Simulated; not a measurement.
# Molecular dynamics of graphene zigzag nanoribbon, H-capped, B on C sites (72 atoms)

Wanted: a short trajectory of graphene zigzag nanoribbon, H-capped, B on C sites (72 atoms) with its pair distributions.

Calculated with an electronic-structure code; Kohn-Sham DFT, PBE+D3(BJ), PAW (set soft_2), plane waves.

## 1. The structure

The cell holds 72 atoms: 43 C, 5 B and 24 H. Its edges and angles: a = 29.520 Å, b = 15.021 Å, c = 10.000 Å, α = 90.0°, β = 90.0°, γ = 90.0°. It derives from C (graphene) and B. Graphene (a = 2.46 Å), rectangular cell with x along the zigzag direction; strip nominally 6 Å wide, 12 periods, edges capped with H, 10 Å of vacuum, 5 of 48 C replaced by B at random; not relaxed, displaced by a Gaussian of 0.02 Å. Regions: sheet, 48 atoms (43 C and 5 B); hydrogen, 24 atoms (24 H). Vacuum lies along b and c. The structure repeats along a.

Before any run, some limits are plain. The main run has no spin polarisation, so any moments at edges, vacancies or dangling bonds can't form in it. The electron count is odd and the run has no spin polarisation, so levels at the top are partly filled by construction. The Brillouin zone is sampled at Γ only, in a cell whose periodic width is 30 Å.

## 2. Dynamics at 600 K

Without a thermostat the total energy must stay constant, which tests forces and time step. The time step is 0.5 fs, short enough for the stretching of bonds to hydrogen.

Contents of input.yaml:

```yaml
crystal:
  lattice:
    - [29.52, 0.0, 0.0]
    - [0.0, 15.02056, 0.0]
    - [0.0, 0.0, 10.0]
  atoms:
    - { symbol: C, position: [0.99949, 0.45412, 0.50244] }
    - { symbol: C, position: [0.04102, 0.40749, 0.49822] }
    - { symbol: C, position: [0.04234, 0.59307, 0.49811] }
    - { symbol: C, position: [0.99974, 0.54743, 0.50248] }
    - { symbol: C, position: [0.08307, 0.4553, 0.49707] }
    - { symbol: C, position: [0.1262, 0.40727, 0.50503] }
    - { symbol: C, position: [0.12485, 0.59152, 0.49859] }
    - { symbol: B, position: [0.08237, 0.54956, 0.49814] }
    - { symbol: C, position: [0.16659, 0.4529, 0.49859] }
    - { symbol: C, position: [0.20855, 0.40397, 0.49575] }
    - { symbol: C, position: [0.20894, 0.59172, 0.5015] }
    - { symbol: C, position: [0.16595, 0.54809, 0.49785] }
    - { symbol: C, position: [0.24901, 0.4517, 0.49946] }
    - { symbol: C, position: [0.29186, 0.40404, 0.50219] }
    - { symbol: C, position: [0.29258, 0.59502, 0.50067] }
    - { symbol: C, position: [0.25001, 0.54904, 0.49896] }
    - { symbol: C, position: [0.33295, 0.45424, 0.50141] }
    - { symbol: C, position: [0.37487, 0.40478, 0.49956] }
    - { symbol: C, position: [0.37513, 0.594, 0.50159] }
    - { symbol: B, position: [0.33234, 0.54737, 0.49982] }
    - { symbol: C, position: [0.41582, 0.4554, 0.50192] }
    - { symbol: C, position: [0.45829, 0.40808, 0.49826] }
    - { symbol: C, position: [0.45819, 0.59664, 0.50098] }
    - { symbol: C, position: [0.41625, 0.54968, 0.50119] }
    - { symbol: C, position: [0.5, 0.45262, 0.50256] }
    - { symbol: B, position: [0.54074, 0.40459, 0.50127] }
    - { symbol: C, position: [0.54286, 0.59495, 0.50001] }
    - { symbol: C, position: [0.50057, 0.54807, 0.50002] }
    - { symbol: B, position: [0.58364, 0.45264, 0.50238] }
    - { symbol: C, position: [0.62545, 0.40552, 0.497] }
    - { symbol: C, position: [0.62667, 0.59468, 0.49729] }
    - { symbol: C, position: [0.58282, 0.54591, 0.49828] }
    - { symbol: C, position: [0.66699, 0.45165, 0.50472] }
    - { symbol: C, position: [0.70779, 0.40309, 0.49883] }
    - { symbol: B, position: [0.70922, 0.59391, 0.50056] }
    - { symbol: C, position: [0.66698, 0.54706, 0.49968] }
    - { symbol: C, position: [0.75013, 0.45238, 0.50385] }
    - { symbol: C, position: [0.79255, 0.40311, 0.50038] }
    - { symbol: C, position: [0.79108, 0.59469, 0.49877] }
    - { symbol: C, position: [0.74996, 0.54664, 0.5021] }
    - { symbol: C, position: [0.83377, 0.45385, 0.49427] }
    - { symbol: C, position: [0.87484, 0.40401, 0.50169] }
    - { symbol: C, position: [0.87475, 0.59772, 0.50099] }
    - { symbol: C, position: [0.83292, 0.54762, 0.49906] }
    - { symbol: C, position: [0.91769, 0.45309, 0.5011] }
    - { symbol: C, position: [0.95842, 0.40144, 0.4992] }
    - { symbol: C, position: [0.95815, 0.59441, 0.49835] }
    - { symbol: C, position: [0.91639, 0.54594, 0.49899] }
    - { symbol: H, position: [0.0408, 0.33089, 0.50184] }
    - { symbol: H, position: [0.04268, 0.66859, 0.50144] }
    - { symbol: H, position: [0.12597, 0.3328, 0.49818] }
    - { symbol: H, position: [0.12511, 0.66852, 0.50136] }
    - { symbol: H, position: [0.20812, 0.33459, 0.49542] }
    - { symbol: H, position: [0.20946, 0.66455, 0.49892] }
    - { symbol: H, position: [0.2916, 0.33193, 0.50085] }
    - { symbol: H, position: [0.29157, 0.66816, 0.50425] }
    - { symbol: H, position: [0.3745, 0.33022, 0.49971] }
    - { symbol: H, position: [0.37528, 0.66598, 0.49969] }
    - { symbol: H, position: [0.45779, 0.3344, 0.49766] }
    - { symbol: H, position: [0.45878, 0.66703, 0.50171] }
    - { symbol: H, position: [0.54063, 0.33483, 0.50288] }
    - { symbol: H, position: [0.54191, 0.66799, 0.49878] }
    - { symbol: H, position: [0.62476, 0.33269, 0.5009] }
    - { symbol: H, position: [0.62535, 0.66707, 0.49601] }
    - { symbol: H, position: [0.70917, 0.333, 0.49985] }
    - { symbol: H, position: [0.70747, 0.66755, 0.4972] }
    - { symbol: H, position: [0.79063, 0.3315, 0.49994] }
    - { symbol: H, position: [0.79157, 0.66463, 0.49992] }
    - { symbol: H, position: [0.87491, 0.33221, 0.50095] }
    - { symbol: H, position: [0.87485, 0.665, 0.50369] }
    - { symbol: H, position: [0.95734, 0.33164, 0.50211] }
    - { symbol: H, position: [0.95819, 0.66685, 0.49996] }
kpoints:
  mp_grid: { grid: [1, 1, 1] }
hamiltonian:
  xc: pbe
  dispersion: d3bj
scf:
  occupations: { method: gaussian, width: 0.025 }
output:
  forces: true
md:
  timestep: 0.5
  n_steps: 73
  ensemble: nve
  temperature: 600
  initial_velocities: maxwell_boltzmann
  seed: 3448
```

Launch:

```sh
$ dft run input.yaml --threads 4 --pin off --max-ram 8192MiB --backend cpu --events-out ev --progress --plain --runs-dir out
```

Numbers of over 12 decimals in the logs are rounded to 6 here.

Output:

```text
Warning: md: disabling space-group detection — thermal motion breaks the input geometry's symmetry, so no spatial operation reduces the k-mesh or symmetrises the density; time reversal is kept, so that k and −k are solved as one point where they differ and the mesh holds both, and exact exchange and, on two spinor components, a DFT+U term hold to it where the run has them: [...]
Engine: dft, aarch64-unknown-linux-gnu
Pseudopotentials: kind: paw
Pseudopotential: C, paw, valence charge 4, recommended cutoff 420 eV (normal), C.paw
Pseudopotential: B, paw, valence charge 3, recommended cutoff 420 eV (normal), B.paw
Pseudopotential: H, paw, valence charge 1, recommended cutoff 420 eV (normal), H.paw
[... 5 lines on functional and potentials left out ...]
Crystal: 72 atoms, lattice volume = 4434.069 Å³
Basis set: ecut = 420 eV, 86621 PW (Γ), exchange–correlation on 400×216×144 points (8 copies of the dense FFT grid, shifted against one another)
Bands: 178, of which v1, the nominal top of the filled ones, is band 106 counted from 1 (105 counted from 0)
Symmetry: 1 space group operations
k-points: 1
[... 7 lines on functional and potentials left out ...]
Initial density: superposition of atomic densities (neutral atoms: chi_scale 0, normalization atom), corrected by the library's trained network
Initial wavefunctions: pseudopotential atomic-orbital guess
Functional: x = pbe(κ = 0.804, μ = 0.219515), c = pbe(β = 0.066725)
SCF iter   1: F=—  HF=-11941.456879 eV  |F-HF|=—  |Δ(HF+E_count)|=         —  Δρ=4.87e-3  dr2=3.18e0  ethr=1.77e-3  ⟨swp⟩=7.0  Hψ=921  notcnv=0  defer=53
preconditioner: auto → LDOS  [insulator: Δε(μ)=0.823 eV  Ē_g=12.740 eV  σ=0.025 eV  W_gap=0.50  n_scr=332 (ndim 8)  ℏωp=8.1 eV  f_vac=0.794  D(μ)=45.14/eV (n_scr^D=194)  ε∞_Penn≈1.4  β→1.0]
SCF iter   2: F=—  HF=-11941.116944 eV  |F-HF|=—  |Δ(HF+E_count)|=   3.40e-1  Δρ=4.48e-3  dr2=1.60e0  ethr=1.51e-3  ⟨swp⟩=2.0  Hψ=272  notcnv=0  defer=67
SCF iter   3: F=—  HF=-11940.996084 eV  |F-HF|=—  |Δ(HF+E_count)|=   1.21e-1  Δρ=2.17e-3  dr2=7.95e-1  ethr=7.59e-4  ⟨swp⟩=2.0  Hψ=201  notcnv=0  defer=67
SCF iter   4: F=—  HF=-11940.973722 eV  |F-HF|=—  |Δ(HF+E_count)|=   2.24e-2  Δρ=1.82e-3  dr2=4.89e-1  ethr=3.77e-4  ⟨swp⟩=2.0  Hψ=144  notcnv=0  defer=67
SCF iter   5: F=—  HF=-11940.941936 eV  |F-HF|=—  |Δ(HF+E_count)|=   3.18e-2  Δρ=1.44e-3  dr2=2.97e-1  ethr=2.32e-4  ⟨swp⟩=2.0  Hψ=268  notcnv=0  defer=67
SCF iter   6: F=—  HF=-11940.918449 eV  |F-HF|=—  |Δ(HF+E_count)|=   2.35e-2  Δρ=9.88e-4  dr2=1.22e-1  ethr=1.41e-4  ⟨swp⟩=2.0  Hψ=139  notcnv=0  defer=67
SCF iter   7: F=—  HF=-11940.917165 eV  |F-HF|=—  |Δ(HF+E_count)|=   1.28e-3  Δρ=7.80e-4  dr2=7.15e-2  ethr=5.79e-5  ⟨swp⟩=2.0  Hψ=122  notcnv=0  defer=67
SCF iter   8: F=—  HF=-11940.915561 eV  |F-HF|=—  |Δ(HF+E_count)|=   1.60e-3  Δρ=6.40e-4  dr2=4.39e-2  ethr=3.39e-5  ⟨swp⟩=2.0  Hψ=162  notcnv=0  defer=67
SCF iter   9: F=—  HF=-11940.914619 eV  |F-HF|=—  |Δ(HF+E_count)|=   9.42e-4  Δρ=4.85e-4  dr2=2.75e-2  ethr=2.08e-5  ⟨swp⟩=2.0  Hψ=118  notcnv=0  defer=67
SCF iter  10: F=—  HF=-11940.914874 eV  |F-HF|=—  |Δ(HF+E_count)|=   2.56e-4  Δρ=4.00e-4  dr2=1.80e-2  ethr=1.30e-5  ⟨swp⟩=1.0  Hψ=111  notcnv=0  defer=67
SCF iter  11: F=—  HF=-11940.914612 eV  |F-HF|=—  |Δ(HF+E_count)|=   2.62e-4  Δρ=2.97e-4  dr2=1.10e-2  ethr=8.54e-6  ⟨swp⟩=1.0  Hψ=205  notcnv=0  defer=67
SCF iter  12: F=—  HF=-11940.914281 eV  |F-HF|=—  |Δ(HF+E_count)|=   3.31e-4  Δρ=2.27e-4  dr2=5.83e-3  ethr=5.22e-6  ⟨swp⟩=2.0  Hψ=115  notcnv=0  defer=67
SCF iter  13: F=—  HF=-11940.914147 eV  |F-HF|=—  |Δ(HF+E_count)|=   1.34e-4  Δρ=1.90e-4  dr2=3.73e-3  ethr=2.76e-6  ⟨swp⟩=2.0  Hψ=174  notcnv=0  defer=67
SCF iter  14: F=—  HF=-11940.914133 eV  |F-HF|=—  |Δ(HF+E_count)|=   1.47e-5  Δρ=1.51e-4  dr2=2.24e-3  ethr=1.77e-6  ⟨swp⟩=2.0  Hψ=151  notcnv=0  defer=67
SCF iter  15: F=—  HF=-11940.914170 eV  |F-HF|=—  |Δ(HF+E_count)|=   3.67e-5  Δρ=1.21e-4  dr2=1.40e-3  ethr=1.06e-6  ⟨swp⟩=2.0  Hψ=112  notcnv=0  defer=67
SCF iter  16: F=—  HF=-11940.914205 eV  |F-HF|=—  |Δ(HF+E_count)|=   3.51e-5  Δρ=1.01e-4  dr2=8.91e-4  ethr=6.63e-7  ⟨swp⟩=2.0  Hψ=112  notcnv=0  defer=67
SCF iter  17: F=—  HF=-11940.914275 eV  |F-HF|=—  |Δ(HF+E_count)|=   6.99e-5  Δρ=8.57e-5  dr2=6.07e-4  ethr=4.22e-7  ⟨swp⟩=3.0  Hψ=196  notcnv=0  defer=67
SCF iter  18: F=—  HF=-11940.914313 eV  |F-HF|=—  |Δ(HF+E_count)|=   3.86e-5  Δρ=7.16e-5  dr2=4.21e-4  ethr=2.88e-7  ⟨swp⟩=2.0  Hψ=127  notcnv=0  defer=67
SCF iter  19: F=—  HF=-11940.914343 eV  |F-HF|=—  |Δ(HF+E_count)|=   3.00e-5  Δρ=5.74e-5  dr2=2.91e-4  ethr=2.00e-7  ⟨swp⟩=2.0  Hψ=112  notcnv=0  defer=67
SCF iter  20: F=—  HF=-11940.914366 eV  |F-HF|=—  |Δ(HF+E_count)|=   2.30e-5  Δρ=4.64e-5  dr2=2.05e-4  ethr=1.38e-7  ⟨swp⟩=2.0  Hψ=112  notcnv=0  defer=67
SCF iter  21: F=—  HF=-11940.914397 eV  |F-HF|=—  |Δ(HF+E_count)|=   3.04e-5  Δρ=3.79e-5  dr2=1.74e-4  ethr=9.73e-8  ⟨swp⟩=2.0  Hψ=112  notcnv=0  defer=67
SCF iter  22: F=—  HF=-11940.914437 eV  |F-HF|=—  |Δ(HF+E_count)|=   4.06e-5  Δρ=3.29e-5  dr2=1.24e-4  ethr=8.25e-8  ⟨swp⟩=2.0  Hψ=126  notcnv=0  defer=67
SCF iter  23: F=—  HF=-11940.914436 eV  |F-HF|=—  |Δ(HF+E_count)|=   9.09e-7  Δρ=2.67e-5  dr2=9.46e-5  ethr=5.90e-8  ⟨swp⟩=2.0  Hψ=173  notcnv=0  defer=67
[...]
md step    10: t =     5.00 fs  T =   730.5 K  F+E_penalty+E_count = -11942.12007031 eV  E_kin = 6.704306 eV  conserved = -11935.41576466 eV  (26 SCF iters, 3 dispersion substeps)
md step    11: t =     5.50 fs  T =   739.3 K  F+E_penalty+E_count = -11942.20116781 eV  E_kin = 6.784752 eV  conserved = -11935.41641600 eV  (12 SCF iters, 3 dispersion substeps)
md step    12: t =     6.00 fs  T =   742.3 K  F+E_penalty+E_count = -11942.22905493 eV  E_kin = 6.812839 eV  conserved = -11935.41621558 eV  (11 SCF iters, 3 dispersion substeps)
md step    13: t =     6.50 fs  T =   740.3 K  F+E_penalty+E_count = -11942.20843504 eV  E_kin = 6.793636 eV  conserved = -11935.41479952 eV  (11 SCF iters, 3 dispersion substeps)
md step    14: t =     7.00 fs  T =   735.5 K  F+E_penalty+E_count = -11942.16236655 eV  E_kin = 6.749750 eV  conserved = -11935.41261705 eV  (9 SCF iters, 3 dispersion substeps)
md step    15: t =     7.50 fs  T =   731.6 K  F+E_penalty+E_count = -11942.12481563 eV  E_kin = 6.713889 eV  conserved = -11935.41092637 eV  (11 SCF iters, 3 dispersion substeps)
md step    16: t =     8.00 fs  T =   731.3 K  F+E_penalty+E_count = -11942.12195693 eV  E_kin = 6.711091 eV  conserved = -11935.41086641 eV  (10 SCF iters, 3 dispersion substeps)
md step    17: t =     8.50 fs  T =   734.8 K  F+E_penalty+E_count = -11942.15584331 eV  E_kin = 6.743491 eV  conserved = -11935.41235201 eV  (12 SCF iters, 3 dispersion substeps)
md step    18: t =     9.00 fs  T =   740.0 K  F+E_penalty+E_count = -11942.20547285 eV  E_kin = 6.791263 eV  conserved = -11935.41421023 eV  (8 SCF iters, 3 dispersion substeps)
md step    19: t =     9.50 fs  T =   744.0 K  F+E_penalty+E_count = -11942.24329090 eV  E_kin = 6.827874 eV  conserved = -11935.41541728 eV  (10 SCF iters, 3 dispersion substeps)
md step    20: t =    10.00 fs  T =   744.7 K  F+E_penalty+E_count = -11942.25007182 eV  E_kin = 6.834171 eV  conserved = -11935.41590130 eV  (23 SCF iters, 3 dispersion substeps)
md step    21: t =    10.50 fs  T =   741.0 K  F+E_penalty+E_count = -11942.21675714 eV  E_kin = 6.800563 eV  conserved = -11935.41619434 eV  (11 SCF iters, 3 dispersion substeps)
md step    22: t =    11.00 fs  T =   732.4 K  F+E_penalty+E_count = -11942.13771390 eV  E_kin = 6.721126 eV  conserved = -11935.41658754 eV  (13 SCF iters, 3 dispersion substeps)
md step    23: t =    11.50 fs  T =   718.1 K  F+E_penalty+E_count = -11942.00700686 eV  E_kin = 6.590217 eV  conserved = -11935.41679032 eV  (9 SCF iters, 3 dispersion substeps)
md step    24: t =    12.00 fs  T =   698.0 K  F+E_penalty+E_count = -11941.82241980 eV  E_kin = 6.406061 eV  conserved = -11935.41635914 eV  (11 SCF iters, 3 dispersion substeps)
[...]
md step    66: t =    33.00 fs  T =   667.1 K  F+E_penalty+E_count = -11941.53694740 eV  E_kin = 6.122587 eV  conserved = -11935.41436055 eV  (11 SCF iters, 3 dispersion substeps)
md step    67: t =    33.50 fs  T =   669.6 K  F+E_penalty+E_count = -11941.55872607 eV  E_kin = 6.145140 eV  conserved = -11935.41358638 eV  (10 SCF iters, 3 dispersion substeps)
md step    68: t =    34.00 fs  T =   670.7 K  F+E_penalty+E_count = -11941.56819001 eV  E_kin = 6.155777 eV  conserved = -11935.41241303 eV  (10 SCF iters, 3 dispersion substeps)
md step    69: t =    34.50 fs  T =   672.3 K  F+E_penalty+E_count = -11941.58106072 eV  E_kin = 6.169766 eV  conserved = -11935.41129491 eV  (10 SCF iters, 3 dispersion substeps)
md step    70: t =    35.00 fs  T =   675.8 K  F+E_penalty+E_count = -11941.61237425 eV  E_kin = 6.201764 eV  conserved = -11935.41060988 eV  (23 SCF iters, 3 dispersion substeps)
md step    71: t =    35.50 fs  T =   682.2 K  F+E_penalty+E_count = -11941.67112294 eV  E_kin = 6.260740 eV  conserved = -11935.41038295 eV  (10 SCF iters, 3 dispersion substeps)
md step    72: t =    36.00 fs  T =   691.8 K  F+E_penalty+E_count = -11941.75967920 eV  E_kin = 6.349208 eV  conserved = -11935.41047106 eV  (11 SCF iters, 3 dispersion substeps)
md step    73: t =    36.50 fs  T =   704.4 K  F+E_penalty+E_count = -11941.87574533 eV  E_kin = 6.464916 eV  conserved = -11935.41082947 eV  (24 SCF iters, 3 dispersion substeps)
SCF converged after 24 iterations
Free energy (F): -11941.875745 eV
Harris-Foulkes:  -11941.875745 eV  (|F-HF|=8.42e-8)
Internal energy: -11941.854850 eV  (E = F + TS)
E sigma→0 (E₀):  -11941.865298 eV
Entropy (-TS):   -0.020895 eV (-0.290 meV/atom)
Fermi energy:    -3.311461 eV
--- Per-component energies (eV) ---
  E_band       = -2352.308318
  E_kinetic    = 4452.202160
  E_local      = -43103.282336  (includes V_loc(G=0)·N_el)
  E_nonlocal   = 1287.110796
  E_hartree    = 19167.834052
  E_xc         = -2426.205060
  E_vxc        = -3002.937602  (∫ρ·V_xc dr)
  E_paw        = -4677.439869  (= ΣΔE_a)
  E_vpaw       = -321.035827  (= ΣTr[D̂ρ^β])
  E_aug_tail   = -0.031305  (compensation charges beyond the density's cutoff)
  E_ewald      = 13361.358138
  E_disp       = -3.401426  (pairwise vdW)
  E_smearing   = -0.020895  (= −TS)
  E_closure    = 0.000000  (closes the sum)
  Σ components = -11941.875745   (vs F -11941.875745, Δ=0.00e0)
--- Forces (eV/Å), atoms counted from 1 ---
  atom   1  C      2.22197104     1.97702368     0.33243462
  atom   2  C     -2.13669693     0.44656593     0.13977629
  atom   3  C      0.44275285     2.39196646     0.76768118
  atom   4  C     -0.53589661    -2.46556088    -0.96123670
  atom   5  C     -0.00573638     1.62605156     0.52911050
  atom   6  C     -1.45204195    -1.68461881    -0.54016689
  atom   7  C      3.76173355     3.29261108    -0.88600354
  atom   8  B     -1.48485256    -4.10032822    -0.22725949
  atom   9  C      1.30836388     0.98274933    -0.26928467
  atom  10  C     -1.47919594    -0.73474311    -0.52342502
  atom  11  C      0.37577182    -0.09783333     0.35309518
  atom  12  C     -0.17888087     0.68717754     0.23077896
  atom  13  C     -1.05592148     1.27613385     1.27203933
  atom  14  C      2.63182876    -2.83848792    -0.02029607
[...]
atom  71  H     -0.67071581     0.41658850    -0.49152491
  atom  72  H      0.36644468    -0.86951614    -0.11452656
  max |Σ_I F_I| component: 7.04e-5 eV/Å
--- MD trajectory: 73 steps, t = 0.0 → 36.5 fs ---
  final state: T = 704.4 K   F+E_penalty+E_count = -11941.87574533 eV   E_kin = 6.464916 eV
  conserved energy: peak-to-peak 1.029e-2 eV (1.430e-4 eV/atom) over 36.5 fs
```

Elapsed: 20 min, on 4 threads of Arm Neoverse V2, shared host; peak memory 3.3 GiB; 79 min of CPU time.

Reading the cycles: dr2 is the Hartree energy of the density residual (eV), the measure of convergence; HF is the Harris–Foulkes estimate of the energy, which meets the free energy F at convergence.

The program notes that it switched symmetry off.

The trajectory, sampled:

```csv
time (fs),T (K),potential (meV/atom),conserved (meV/atom)
0.0,600,0.0,0.00
2.5,636,-4.7,-0.08
5.0,731,-16.7,-0.10
7.5,732,-16.8,-0.04
9.5,744,-18.5,-0.10
12.0,698,-12.6,-0.11
14.5,584,2.1,0.01
17.0,584,1.9,-0.11
19.5,534,8.4,-0.01
22.0,578,2.7,-0.06
24.5,625,-3.3,-0.07
27.0,628,-3.7,-0.09
29.0,595,0.6,-0.02
31.5,644,-5.7,-0.09
34.0,671,-9.1,-0.06
36.5,704,-13.3,-0.03
```

Mean square displacement from the first frame to the last: C 0.035 Å², B 0.087 Å², H 0.12 Å².

Table of mean square displacement by time lag:

```csv
time lag (fs),B (Å²),C (Å²),H (Å²)
0.50,7.5e-5,3.6e-5,2.9e-4
1.00,3.0e-4,1.4e-4,0.00116
2.00,0.00122,5.6e-4,0.00448
2.50,0.00190,8.7e-4,0.00681
4.00,0.00484,0.00213,0.0156
5.00,0.00747,0.00320,0.0221
5.50,0.00898,0.00379,0.0254
6.50,0.0123,0.00504,0.0318
7.00,0.0141,0.00569,0.0348
8.00,0.0180,0.00705,0.0408
8.50,0.0200,0.00773,0.0437
10.00,0.0264,0.00981,0.0527
11.00,0.0308,0.0112,0.0593
11.50,0.0330,0.0118,0.0628
12.50,0.0373,0.0131,0.0703
13.00,0.0394,0.0137,0.0743
14.00,0.0435,0.0149,0.0822
14.50,0.0454,0.0154,0.0862
16.00,0.0508,0.0169,0.0972
17.00,0.0541,0.0177,0.103
17.50,0.0556,0.0181,0.106
18.50,0.0585,0.0188,0.110
```

The drift taken off is the plain mean over atoms, not the centre of mass, so with hydrogen in the cell the heavy atoms' values at short lags are too large.

Over the second half of 36 fs the temperature averages 618 K, rising from about 554 to 677 K (means over the first and last quarter of that half). The conserved energy stays within 0.14 meV/atom, peak to peak. From first frame to last H has the largest mean square displacement, 0.12 Å² at the end; the farthest move is 0.82 Å. The run spans 0.04 ps, too short for its means to be equilibrium values.

## 3. Local order late in the run

The g(r) is a mean over the second half.

Mean of 14 frames; normalised to the volume that the atoms fill. Pair distribution functions g(r), in bins of 0.2 Å:

```csv
r (Å),total,C-C,C-H,C-B,H-H,H-B,B-B
1.00,0.97,0.00,2.42,0.00,0.00,0.27,0.00
1.20,0.99,0.03,2.27,0.00,0.00,1.72,0.00
1.40,2.54,6.46,0.00,2.36,0.00,0.82,0.00
1.60,0.40,0.41,0.00,2.85,0.00,0.00,3.57
1.80,0.06,0.00,0.00,0.47,0.04,0.00,3.81
2.00,0.24,0.00,0.52,0.00,0.33,0.00,0.00
2.20,0.81,0.03,1.62,0.00,0.94,1.14,0.00
2.40,1.29,2.43,0.33,1.01,1.44,1.13,0.00
2.60,0.91,0.97,0.84,1.83,0.47,0.51,0.00
2.80,0.54,0.67,0.39,1.12,0.31,0.43,0.00
3.00,0.24,0.38,0.10,0.69,0.04,0.13,0.00
3.20,0.06,0.04,0.04,0.10,0.06,0.20,0.00
3.40,0.21,0.01,0.47,0.05,0.08,0.07,0.00
3.60,0.27,0.32,0.32,0.09,0.02,0.34,0.00
3.80,0.44,0.71,0.23,0.85,0.00,0.61,0.00
4.00,0.28,0.15,0.47,0.14,0.02,0.45,0.00
4.20,0.26,0.28,0.28,0.27,0.00,0.47,0.00
4.40,0.19,0.30,0.11,0.27,0.10,0.12,0.86
4.60,0.19,0.03,0.36,0.09,0.18,0.10,0.22
4.80,0.28,0.22,0.37,0.14,0.15,0.41,0.00
5.00,0.34,0.25,0.40,0.34,0.42,0.43,0.00
5.20,0.20,0.16,0.18,0.28,0.29,0.27,0.00
5.40,0.05,0.01,0.05,0.01,0.19,0.02,0.00
5.60,0.08,0.07,0.02,0.02,0.41,0.00,0.00
5.80,0.05,0.10,0.01,0.04,0.10,0.02,0.00
6.00,0.06,0.06,0.04,0.06,0.10,0.06,0.30
6.20,0.15,0.18,0.15,0.24,0.03,0.10,0.28
6.40,0.15,0.15,0.21,0.04,0.00,0.22,0.00
```

(Part 1 of 2 ends here.)

[Logs are printed without paths, hosts, clocks, repeated set-up lines and the standing remarks that a program may print on its own settings, such as how far it seeks lower states.]

[Hosts, paths, dates, database ids (printed as entryN), source tags and the programs' standing remarks are cut or masked in the printed files.]
